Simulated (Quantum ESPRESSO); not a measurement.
# 1T-ZrS2, 1 layer: a series in biaxial strain, part 2 of 6

Wanted: a table for 1T-ZrS2, 1 layer against biaxial strain, and what can be fitted to it.

Quantum ESPRESSO 7.5; plane-wave DFT, PBE, GBRV ultrasoft pseudopotentials.

So far. Step 2 (Variable-cell relaxation of the reference):  The last row is no step: it is a fresh SCF in the final cell with a new plane-wave basis, -0 meV from the row before.

## 3. Relaxation with pw.x, -4 %

File m0.relax.in:

```
&control
  prefix = 'm0.relax'
  outdir = './out'
  pseudo_dir = './pseudo'
  nstep = 40
  forc_conv_thr = 0.0003
  calculation = 'relax'
  tstress = .true.
/
&system
  ibrav = 0
  nat = 3
  ntyp = 2
  ecutwfc = 50
  ecutrho = 250
  occupations = 'smearing'
  smearing = 'fd'
  degauss = 0.002
/
&electrons
  conv_thr = 1e-09
  mixing_beta = 0.4
  electron_maxstep = 120
  mixing_mode = 'plain'
/
&ions
/
ATOMIC_SPECIES
  S   32.0600  s_pbe_v1.4.uspp.F.UPF
  Zr  91.2240  zr_pbe_v1.uspp.F.UPF
CELL_PARAMETERS angstrom
  3.53685907584000 0.00000000000000 0.00000000000000
  -1.76842953792000 3.06300980928000 0.00000000000000
  0.00000000000000 0.00000000000000 18.15080413000000
ATOMIC_POSITIONS crystal
  S   0.666666666700 0.333333333300 0.420246607000
  Zr  0.000000000000 0.000000000000 0.500000000000
  S   0.333333333300 0.666666666700 0.579753393000
K_POINTS automatic
  12 12 1 0 0 0
```

Run with:

```console
$ OMP_NUM_THREADS=1 mpirun -n 4 pw.x -nk 4 -in m0.relax.in > m0.relax.out
```

Output:

```text
[banner, memory and clock lines left out]
Program PWSCF v.7.5 starts
[citation notice left out]

[...]
Message from routine setup:
[...]
bravais-lattice index     =            0
     lattice parameter (alat)  =       6.6837  a.u.
     unit-cell volume          =    1326.9624 (a.u.)^3
     number of atoms/cell      =            3
     number of atomic types    =            2
     number of electrons       =        24.00
     number of Kohn-Sham states=           16
     kinetic-energy cutoff     =      50.0000  Ry
     charge density cutoff     =     250.0000  Ry
     scf convergence threshold =      1.0E-09
     mixing beta               =       0.4000
     number of iterations used =            8  plain     mixing
     energy convergence thresh.=      1.0E-04
     force convergence thresh. =      3.0E-04
     Exchange-correlation= SLA  PW   PBE  PBE
                           (   1   4   3   4   0   0   0)
     nstep                     =           40

[...]
PseudoPot. # 1 for S  read from file:
     ./pseudo/s_pbe_v1.4.uspp.F.UPF
     Pseudo is Ultrasoft + core correction, Zval =  6.0
     Generated by new atomic code, or converted to UPF format
     Using radial grid of  907 points,  6 beta functions with:
                l(1) =   0
                l(2) =   0
                l(3) =   1
                l(4) =   1
                l(5) =   2
                l(6) =   2
     Q(r) pseudized with  8 coefficients,  rinner =    1.300   1.300   1.300
                                                       1.300   1.300

     PseudoPot. # 2 for Zr read from file:
     ./pseudo/zr_pbe_v1.uspp.F.UPF
     Pseudo is Ultrasoft + core correction, Zval = 12.0
     Generated by new atomic code, or converted to UPF format
     Using radial grid of  887 points,  6 beta functions with:
                l(1) =   0
                l(2) =   0
                l(3) =   1
                l(4) =   1
                l(5) =   2
                l(6) =   2
     Q(r) pseudized with  6 coefficients,  rinner =    1.200   1.200   1.200
                                                       1.200   1.200

     atomic species   valence    mass     pseudopotential
     S                 6.00    32.06000     S ( 1.00)
     Zr               12.00    91.22400     Zr( 1.00)

     12 Sym. Ops., with inversion, found

[...]
number of k points=    19  Fermi-Dirac smearing, width (Ry)=  0.0020
[...]
Dense  grid:    88517 G-vectors     FFT dimensions: (  36,  36, 180)

     Smooth grid:    63215 G-vectors     FFT dimensions: (  32,  32, 160)

     Check: negative core charge=   -0.000001

     Initial potential from superposition of free atoms

     starting charge      23.9978, renormalised to      24.0000

     negative rho (up, down):  6.028E-02 0.000E+00
     Starting wfcs are   21 randomized atomic wfcs

     per-process dynamical memory:    69.1 Mb

     Self-consistent Calculation

     iteration #  1     ecut=    50.00 Ry     beta= 0.40
     Davidson diagonalization with overlap
     ethr =  1.00E-02,  avg # of iterations =  2.8

     Threshold (ethr) on eigenvalues was too large:
     Diagonalizing with lowered threshold

     Davidson diagonalization with overlap
     ethr =  6.89E-04,  avg # of iterations =  1.3

     negative rho (up, down):  6.130E-02 0.000E+00

     total energy              =    -147.65780288 Ry
     estimated scf accuracy    <       0.17514520 Ry

     iteration #  2     ecut=    50.00 Ry     beta= 0.40
[...]
negative rho (up, down):  6.220E-02 0.000E+00

[...]
total energy              =    -147.67431362 Ry
     estimated scf accuracy    <       0.02207941 Ry

     iteration #  3     ecut=    50.00 Ry     beta= 0.40
[...]
negative rho (up, down):  6.260E-02 0.000E+00

[...]
total energy              =    -147.67982856 Ry
     estimated scf accuracy    <       0.00843356 Ry

     iteration #  4     ecut=    50.00 Ry     beta= 0.40
[...]
negative rho (up, down):  6.316E-02 0.000E+00

[...]
total energy              =    -147.68081045 Ry
     estimated scf accuracy    <       0.00139158 Ry

     iteration #  5     ecut=    50.00 Ry     beta= 0.40
[...]
negative rho (up, down):  6.321E-02 0.000E+00

[...]
total energy              =    -147.68095820 Ry
     estimated scf accuracy    <       0.00053969 Ry

     iteration #  6     ecut=    50.00 Ry     beta= 0.40
[...]
negative rho (up, down):  6.319E-02 0.000E+00

[...]
total energy              =    -147.68102321 Ry
     estimated scf accuracy    <       0.00001767 Ry

     iteration #  7     ecut=    50.00 Ry     beta= 0.40
[...]
negative rho (up, down):  6.317E-02 0.000E+00

[...]
total energy              =    -147.68103753 Ry
     estimated scf accuracy    <       0.00001564 Ry

     iteration #  8     ecut=    50.00 Ry     beta= 0.40
[...]
negative rho (up, down):  6.316E-02 0.000E+00

[...]
total energy              =    -147.68103927 Ry
     estimated scf accuracy    <       0.00000086 Ry

     iteration #  9     ecut=    50.00 Ry     beta= 0.40
[...]
negative rho (up, down):  6.316E-02 0.000E+00

[...]
total energy              =    -147.68103985 Ry
     estimated scf accuracy    <       0.00000009 Ry

     iteration # 10     ecut=    50.00 Ry     beta= 0.40
[...]
negative rho (up, down):  6.316E-02 0.000E+00

[...]
total energy              =    -147.68103981 Ry
     estimated scf accuracy    <       0.00000011 Ry

     iteration # 11     ecut=    50.00 Ry     beta= 0.40
[...]
negative rho (up, down):  6.316E-02 0.000E+00

[...]
End of self-consistent calculation

          k = 0.0000 0.0000 0.0000 (  7943 PWs)   bands (ev):

   -50.2980 -28.4420 -28.2239 -28.2239 -14.4604 -13.1586  -5.8133  -4.4432
    -4.4432  -2.7706  -1.6219  -1.6219   0.0365   0.0365   0.8955   3.8198

          k = 0.0000 0.0962 0.0000 (  7959 PWs)   bands (ev):

   -50.2958 -28.4358 -28.2513 -28.2296 -14.3751 -13.1714  -5.7100  -4.6461
    -4.3949  -2.5530  -2.1563  -1.8618   0.1102   0.3291   1.0075   3.4154

[...]
the Fermi energy is    -1.1751 ev

!    total energy              =    -147.68103984 Ry
     estimated scf accuracy    <          4.7E-10 Ry
     smearing contrib. (-TS)   =      -0.00000000 Ry
     internal energy E=F+TS    =    -147.68103984 Ry

     The total energy is F=E-TS. E is the sum of the following terms:
     one-electron contribution =    -669.19389758 Ry
     hartree contribution      =     335.27987589 Ry
     xc contribution           =     -34.82357520 Ry
     ewald contribution        =     221.05655705 Ry

     convergence has been achieved in  11 iterations

     negative rho (up, down):  6.316E-02 0.000E+00

     Forces acting on atoms (cartesian axes, Ry/au):

     atom    1 type  1   force =     0.00000000    0.00000000   -0.03389947
     atom    2 type  2   force =    -0.00000000   -0.00000000    0.00000000
     atom    3 type  1   force =     0.00000000   -0.00000000    0.03389947

     Total force =     0.047941     Total SCF correction =     0.000039

     Computing stress (Cartesian axis) and pressure

     negative rho (up, down):  6.316E-02 0.000E+00
          total   stress  (Ry/bohr**3)                   (kbar)     P=       30.42
   0.00024030   0.00000000   0.00000000           35.35        0.00        0.00
   0.00000000   0.00024030   0.00000000            0.00       35.35        0.00
  -0.00000000  -0.00000000   0.00013981           -0.00       -0.00       20.57

     BFGS Geometry Optimization
     Energy error            =      2.3E-03 Ry
     Gradient error          =      3.4E-02 Ry/Bohr

     number of scf cycles    =   1
     number of bfgs steps    =   0

     energy             new  =    -147.6810398380 Ry

     new trust radius        =       0.0338994676 bohr
     new conv_thr            =       0.0000000010 Ry

ATOMIC_POSITIONS (crystal)
S                0.6666666667        0.3333333333        0.4192582857
Zr              -0.0000000000       -0.0000000000        0.5000000000
S                0.3333333333        0.6666666667        0.5807417143

[...]
NEW-OLD atomic charge density approx. for the potential

     Check: negative core charge=   -0.000001

     negative rho (up, down):  6.317E-02 0.000E+00

     per-process dynamical memory:    74.3 Mb

[...]
!    total energy              =    -147.68302693 Ry
[...]
Total force =     0.034957     Total SCF correction =     0.000006
[...]
number of bfgs steps    =   1
[...]
energy             new  =    -147.6830269293 Ry
[...]
new trust radius        =       0.0372894143 bohr
[...]
!    total energy              =    -147.68449876 Ry
[...]
Total force =     0.020906     Total SCF correction =     0.000012
[...]
number of bfgs steps    =   2
[...]
energy             new  =    -147.6844987599 Ry
[...]
new trust radius        =       0.0554829233 bohr
[...]
!    total energy              =    -147.68533594 Ry
[...]
Total force =     0.000533     Total SCF correction =     0.000001
[...]
number of bfgs steps    =   3
[...]
energy             new  =    -147.6853359367 Ry
[...]
new trust radius        =       0.0014526374 bohr
[...]
Self-consistent Calculation

     iteration #  1     ecut=    50.00 Ry     beta= 0.40
     Davidson diagonalization with overlap
     ethr =  1.00E-06,  avg # of iterations =  2.0

     Threshold (ethr) on eigenvalues was too large:
     Diagonalizing with lowered threshold

     Davidson diagonalization with overlap
     ethr =  8.66E-10,  avg # of iterations =  5.0

     negative rho (up, down):  6.314E-02 0.000E+00

     total energy              =    -147.68533632 Ry
     estimated scf accuracy    <       0.00000049 Ry

[...]
iteration #  7     ecut=    50.00 Ry     beta= 0.40
[...]
negative rho (up, down):  6.314E-02 0.000E+00

[...]
End of self-consistent calculation

          k = 0.0000 0.0000 0.0000 (  7943 PWs)   bands (ev):

   -50.4201 -28.5191 -28.3209 -28.3209 -14.3163 -13.1858  -5.7450  -4.1295
    -4.1295  -2.8229  -1.5538  -1.5538   0.0747   0.0747   0.6223   3.4922

          k = 0.0000 0.0962 0.0000 (  7959 PWs)   bands (ev):

   -50.4181 -28.5134 -28.3464 -28.3263 -14.2359 -13.1899  -5.6410  -4.3722
    -4.0875  -2.5956  -2.0861  -1.7817   0.1154   0.3456   0.7533   3.1637

[...]
the Fermi energy is    -1.2192 ev

!    total energy              =    -147.68533649 Ry
     estimated scf accuracy    <          4.2E-12 Ry
     smearing contrib. (-TS)   =      -0.00000001 Ry
     internal energy E=F+TS    =    -147.68533648 Ry

     The total energy is F=E-TS. E is the sum of the following terms:
     one-electron contribution =    -656.71851773 Ry
     hartree contribution      =     329.00689853 Ry
     xc contribution           =     -34.74148861 Ry
     ewald contribution        =     214.76777133 Ry

     convergence has been achieved in   7 iterations

     negative rho (up, down):  6.314E-02 0.000E+00

     Forces acting on atoms (cartesian axes, Ry/au):

     atom    1 type  1   force =     0.00000000   -0.00000000   -0.00000931
     atom    2 type  2   force =     0.00000000    0.00000000    0.00000000
     atom    3 type  1   force =    -0.00000000   -0.00000000    0.00000931

     Total force =     0.000013     Total SCF correction =     0.000004
     SCF correction compared to forces is large: reduce conv_thr to get better values

     Computing stress (Cartesian axis) and pressure

     negative rho (up, down):  6.314E-02 0.000E+00
          total   stress  (Ry/bohr**3)                   (kbar)     P=       15.58
   0.00015884  -0.00000000  -0.00000000           23.37       -0.00       -0.00
   0.00000000   0.00015884  -0.00000000            0.00       23.37       -0.00
  -0.00000000  -0.00000000   0.00000004           -0.00       -0.00        0.01

     Energy error            =      5.5E-07 Ry
     Gradient error          =      9.3E-06 Ry/Bohr

     bfgs converged in   5 scf cycles and   4 bfgs steps
     (criteria: energy <  1.0E-04 Ry, force <  3.0E-04 Ry/Bohr)

     End of BFGS Geometry Optimization

     Final energy             =    -147.6853364909 Ry

     File ./out/m0.relax.bfgs deleted, as requested
Begin final coordinates

ATOMIC_POSITIONS (crystal)
S                0.6666666667        0.3333333333        0.4165112058
Zr              -0.0000000000       -0.0000000000        0.5000000000
S                0.3333333333        0.6666666667        0.5834887942
End final coordinates

[...]
```

The job ended after 65 s (4 MPI ranks of Intel Xeon Platinum 8488C (Sapphire Rapids), shared host; peak memory 0.68 GiB; 4.3 min of CPU time).

Step by step:

```tsv
step	energy less that of the first step (eV)	largest force (eV/Å)
1	0.0000	0.8716
2	-0.0270	0.6355
3	-0.0471	0.3801
4	-0.0585	0.0097
5	-0.0585	0.0002
```

The atoms that moved most (Å):

```tsv
atom	dx	dy	dz	length
S3	0.000	0.000	0.068	0.068
S1	0.000	0.000	-0.068	0.068
```

The relaxed structure:

```cif
data_structure
_symmetry_space_group_name_H-M 'P 1'
_symmetry_Int_Tables_number 1
_cell_length_a 3.5369
_cell_length_b 3.5369
_cell_length_c 18.1508
_cell_angle_alpha 90.000
_cell_angle_beta 90.000
_cell_angle_gamma 120.000
_cell_volume 196.64
loop_
_atom_site_label
_atom_site_type_symbol
_atom_site_fract_x
_atom_site_fract_y
_atom_site_fract_z
_atom_site_occupancy
S1 S 0.66667 0.33333 0.41651 1
Zr2 Zr 0.00000 0.00000 0.50000 1
S3 S 0.33333 0.66667 0.58349 1
```

The relaxation lowers the energy by 19 meV an atom.

This step gave:

```
free energy  : -2009.3614 eV
Fermi energy : -1.219 eV
```

## 4. SCF with pw.x, -4 %

The self-consistent run of this member.

File m0.scf.in:

```
&control
  prefix = 'm0.scf'
  outdir = './out'
  pseudo_dir = './pseudo'
  calculation = 'scf'
  tprnfor = .true.
/
&system
  ibrav = 0
  nat = 3
  ntyp = 2
  ecutwfc = 40
  ecutrho = 200
  occupations = 'smearing'
  smearing = 'fd'
  degauss = 0.002
  nbnd = 16
/
&electrons
  conv_thr = 1e-09
  mixing_beta = 0.4
  electron_maxstep = 120
  mixing_mode = 'plain'
/
ATOMIC_SPECIES
  S   32.0600  s_pbe_v1.4.uspp.F.UPF
  Zr  91.2240  zr_pbe_v1.uspp.F.UPF
CELL_PARAMETERS angstrom
  3.53685907584000 0.00000000000000 0.00000000000000
  -1.76842953792000 3.06300980928000 0.00000000000000
  0.00000000000000 0.00000000000000 18.15080413000000
ATOMIC_POSITIONS crystal
  S   0.666666666700 0.333333333300 0.416511205800
  Zr  0.000000000000 0.000000000000 0.500000000000
  S   0.333333333300 0.666666666700 0.583488794200
K_POINTS automatic
  12 12 1 0 0 0
```

Run with:

```console
$ OMP_NUM_THREADS=1 mpirun -n 4 pw.x -nk 4 -in m0.scf.in > m0.scf.out
```

Output:

```text
[banner, memory and clock lines left out]
Program PWSCF v.7.5 starts
[citation notice left out]

[...]
Message from routine setup:
[...]
bravais-lattice index     =            0
     lattice parameter (alat)  =       6.6837  a.u.
     unit-cell volume          =    1326.9624 (a.u.)^3
     number of atoms/cell      =            3
     number of atomic types    =            2
     number of electrons       =        24.00
     number of Kohn-Sham states=           16
     kinetic-energy cutoff     =      40.0000  Ry
     charge density cutoff     =     200.0000  Ry
     scf convergence threshold =      1.0E-09
     mixing beta               =       0.4000
     number of iterations used =            8  plain     mixing
     Exchange-correlation= SLA  PW   PBE  PBE
                           (   1   4   3   4   0   0   0)

[...]
PseudoPot. # 1 for S  read from file:
     ./pseudo/s_pbe_v1.4.uspp.F.UPF
     Pseudo is Ultrasoft + core correction, Zval =  6.0
     Generated by new atomic code, or converted to UPF format
     Using radial grid of  907 points,  6 beta functions with:
                l(1) =   0
                l(2) =   0
                l(3) =   1
                l(4) =   1
                l(5) =   2
                l(6) =   2
     Q(r) pseudized with  8 coefficients,  rinner =    1.300   1.300   1.300
                                                       1.300   1.300

     PseudoPot. # 2 for Zr read from file:
     ./pseudo/zr_pbe_v1.uspp.F.UPF
     Pseudo is Ultrasoft + core correction, Zval = 12.0
     Generated by new atomic code, or converted to UPF format
     Using radial grid of  887 points,  6 beta functions with:
                l(1) =   0
                l(2) =   0
                l(3) =   1
                l(4) =   1
                l(5) =   2
                l(6) =   2
     Q(r) pseudized with  6 coefficients,  rinner =    1.200   1.200   1.200
                                                       1.200   1.200

     atomic species   valence    mass     pseudopotential
     S                 6.00    32.06000     S ( 1.00)
     Zr               12.00    91.22400     Zr( 1.00)

     12 Sym. Ops., with inversion, found

[...]
number of k points=    19  Fermi-Dirac smearing, width (Ry)=  0.0020
[...]
Dense  grid:    63215 G-vectors     FFT dimensions: (  32,  32, 160)

     Smooth grid:    45445 G-vectors     FFT dimensions: (  27,  27, 144)

     Initial potential from superposition of free atoms

     starting charge      23.9978, renormalised to      24.0000

     negative rho (up, down):  6.024E-02 0.000E+00
     Starting wfcs are   21 randomized atomic wfcs

     per-process dynamical memory:    52.7 Mb

     Self-consistent Calculation

     iteration #  1     ecut=    40.00 Ry     beta= 0.40
     Davidson diagonalization with overlap
     ethr =  1.00E-02,  avg # of iterations =  2.6

     Threshold (ethr) on eigenvalues was too large:
     Diagonalizing with lowered threshold

     Davidson diagonalization with overlap
     ethr =  6.97E-04,  avg # of iterations =  1.3

     negative rho (up, down):  6.102E-02 0.000E+00

     total energy              =    -147.65927635 Ry
     estimated scf accuracy    <       0.17570689 Ry

     iteration #  2     ecut=    40.00 Ry     beta= 0.40
[...]
negative rho (up, down):  6.169E-02 0.000E+00

[...]
total energy              =    -147.67643323 Ry
     estimated scf accuracy    <       0.03127872 Ry

     iteration #  3     ecut=    40.00 Ry     beta= 0.40
[...]
negative rho (up, down):  6.213E-02 0.000E+00

[...]
total energy              =    -147.68379680 Ry
     estimated scf accuracy    <       0.01183158 Ry

     iteration #  4     ecut=    40.00 Ry     beta= 0.40
[...]
negative rho (up, down):  6.267E-02 0.000E+00

[...]
total energy              =    -147.68503505 Ry
     estimated scf accuracy    <       0.00138523 Ry

     iteration #  5     ecut=    40.00 Ry     beta= 0.40
[...]
negative rho (up, down):  6.272E-02 0.000E+00

[...]
total energy              =    -147.68518686 Ry
     estimated scf accuracy    <       0.00049045 Ry

     iteration #  6     ecut=    40.00 Ry     beta= 0.40
[...]
negative rho (up, down):  6.270E-02 0.000E+00

[...]
total energy              =    -147.68525582 Ry
     estimated scf accuracy    <       0.00001054 Ry

[...]
iteration #  9     ecut=    40.00 Ry     beta= 0.40
[...]
negative rho (up, down):  6.268E-02 0.000E+00

[...]
total energy              =    -147.68526677 Ry
     estimated scf accuracy    <       0.00000006 Ry

     iteration # 10     ecut=    40.00 Ry     beta= 0.40
[...]
negative rho (up, down):  6.268E-02 0.000E+00

[...]
total energy              =    -147.68526677 Ry
     estimated scf accuracy    <       0.00000007 Ry

     iteration # 11     ecut=    40.00 Ry     beta= 0.40
[...]
negative rho (up, down):  6.268E-02 0.000E+00

[...]
total energy              =    -147.68526679 Ry
     estimated scf accuracy    <          3.6E-09 Ry

     iteration # 12     ecut=    40.00 Ry     beta= 0.40
[...]
negative rho (up, down):  6.268E-02 0.000E+00

[...]
End of self-consistent calculation

          k = 0.0000 0.0000 0.0000 (  5697 PWs)   bands (ev):

   -50.4202 -28.5191 -28.3209 -28.3209 -14.3162 -13.1857  -5.7449  -4.1294
    -4.1294  -2.8229  -1.5537  -1.5537   0.0747   0.0747   0.6224   3.4923

          k = 0.0000 0.0962 0.0000 (  5681 PWs)   bands (ev):

   -50.4182 -28.5134 -28.3464 -28.3264 -14.2358 -13.1898  -5.6410  -4.3722
    -4.0874  -2.5956  -2.0860  -1.7816   0.1155   0.3457   0.7534   3.1638

[...]
the Fermi energy is    -1.2191 ev

!    total energy              =    -147.68526679 Ry
     estimated scf accuracy    <          3.5E-10 Ry
     smearing contrib. (-TS)   =      -0.00000001 Ry
     internal energy E=F+TS    =    -147.68526678 Ry

     The total energy is F=E-TS. E is the sum of the following terms:
     one-electron contribution =    -656.71825364 Ry
     hartree contribution      =     329.00661802 Ry
     xc contribution           =     -34.74140246 Ry
     ewald contribution        =     214.76777129 Ry

     convergence has been achieved in  12 iterations

     negative rho (up, down):  6.268E-02 0.000E+00

     Forces acting on atoms (cartesian axes, Ry/au):

     atom    1 type  1   force =     0.00000000    0.00000000   -0.00007379
     atom    2 type  2   force =     0.00000000   -0.00000000    0.00000000
     atom    3 type  1   force =     0.00000000    0.00000000    0.00007379

     Total force =     0.000104     Total SCF correction =     0.000056
     SCF correction compared to forces is large: reduce conv_thr to get better values

[...]
```

Elapsed: 13 s, on 4 MPI ranks; peak memory 0.39 GiB.

Read from the output:

```
free energy                          : -2009.3604 eV
valence top, on the run's zero       : -1.554 eV
conduction bottom, on the run's zero : -0.8689 eV
gap by band count                    : 0.6848 eV
```

(Continued in part 3 of 6.)

[Logs are printed without paths, hosts, clocks, repeated set-up lines and the standing remarks that a program may print on its own settings, such as how far it seeks lower states.]

[Hosts, paths, dates, database ids (printed as entryN), source tags and the programs' standing remarks are cut or masked in the printed files.]

[Maps of the electrostatic potential energy from the unnamed code leave out the sawtooth potential of an applied field or a dipole correction, so their vacuum need not be flat; planar profiles and work functions include it.]
